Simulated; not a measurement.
## 1T-MgI2 3 layers, AA: dipole of the cell against applied field, fitted and tested on a withheld row

System: 1T-MgI2 3 layers, AA, 6 I and 3 Mg in the cell. Cell as run: a = 4.127, b = 4.127, c = 35.044 Å, angles 90.0, 90.0, 120.0°, 9 atoms. From the study “3-layer 1T-MgI2 (AA) in a perpendicular field”.

Method: plane-wave DFT, PBE-D3(BJ), built-in PAW; response to a field along the normal, atoms held. The program's warnings: xc potential rough in thin density. Semilocal functionals give gaps that are too small, and excitons are not included. Spin-orbit coupling is left out, which matters for the bands of elements this heavy.

Results; the value marked ? is withheld:

| applied field (V/Å) | dipole of the cell (e·Å) |
| --- | --- |
| -0.1 | -0.1266 |
| 0 | 0.0000 |
| 0.1 | 0.1266 |
| 0.2 | ? |
| 0.3 | 0.3799 |

What dipole of the cell should the row at applied field = 0.2 V/Å hold? Fit a suitable law to the other rows.

**Law.** In a weak field the induced dipole is proportional to the field, so the points should lie on a straight line whose intercept is the permanent dipole. In symbols, p = c0 + c1 F, with dipole of the cell in e·Å.

**Fit.** Least squares on 4 rows: the means are 0.075 for F and 0.094975 for the value; the sums about the means are Sxx = 0.0875 and Sxy = 0.110797. So c1 = Sxy/Sxx = 1.26626 and c0 = 0.094975 − c1 × 0.075 = 5.7143e-6.

| applied field (V/Å) | computed | fit | computed − fit |
| --- | --- | --- | --- |
| -0.1 | -0.1266 | -0.12662 | 0.00002 |
| 0 | 0.0000 | 0.00001 | -0.00001 |
| 0.1 | 0.1266 | 0.12663 | -0.00003 |
| 0.3 | 0.3799 | 0.37988 | 0.00002 |

The slope, 1.27 e Å²/V, is the response of the cell; times 14.40 eV Å it is a polarisability volume α of 18.2 Å³. Over the cell's area of 14.75 Å², 4πα/A = 15.5 Å, which in a slab model is d (1 − 1/ε).

**Prediction.** At applied field = 0.2 V/Å the law predicts 0.25326 e·Å. The computed value is 0.2532 e·Å, within one unit of its last digit of the prediction. The row lies between fitted rows, so this is an interpolation. The miss is of the size of the rounding of the printed values.

Measured cost of this study's runs, whether or not they are used above (PBE-D3(BJ), MgI2, 9 atoms, k-mesh 12×12×1, cutoff 420 eV), all on 4 threads of Intel Xeon at 2.50GHz (Skylake/Cascade Lake), shared host:

| run | runs | wall time |
| --- | --- | --- |
| SCF, bands and DOS | 1 | 92 s |
| SCF and bands | 4 | 90 to 96 s each |

[Hosts, paths, dates, database ids (printed as entryN), source tags and the programs' standing remarks are cut or masked in the printed files.]

[Maps of the electrostatic potential energy from the program leave out the sawtooth potential of an applied field or a dipole correction, so their vacuum need not be flat; planar profiles and work functions include it.]
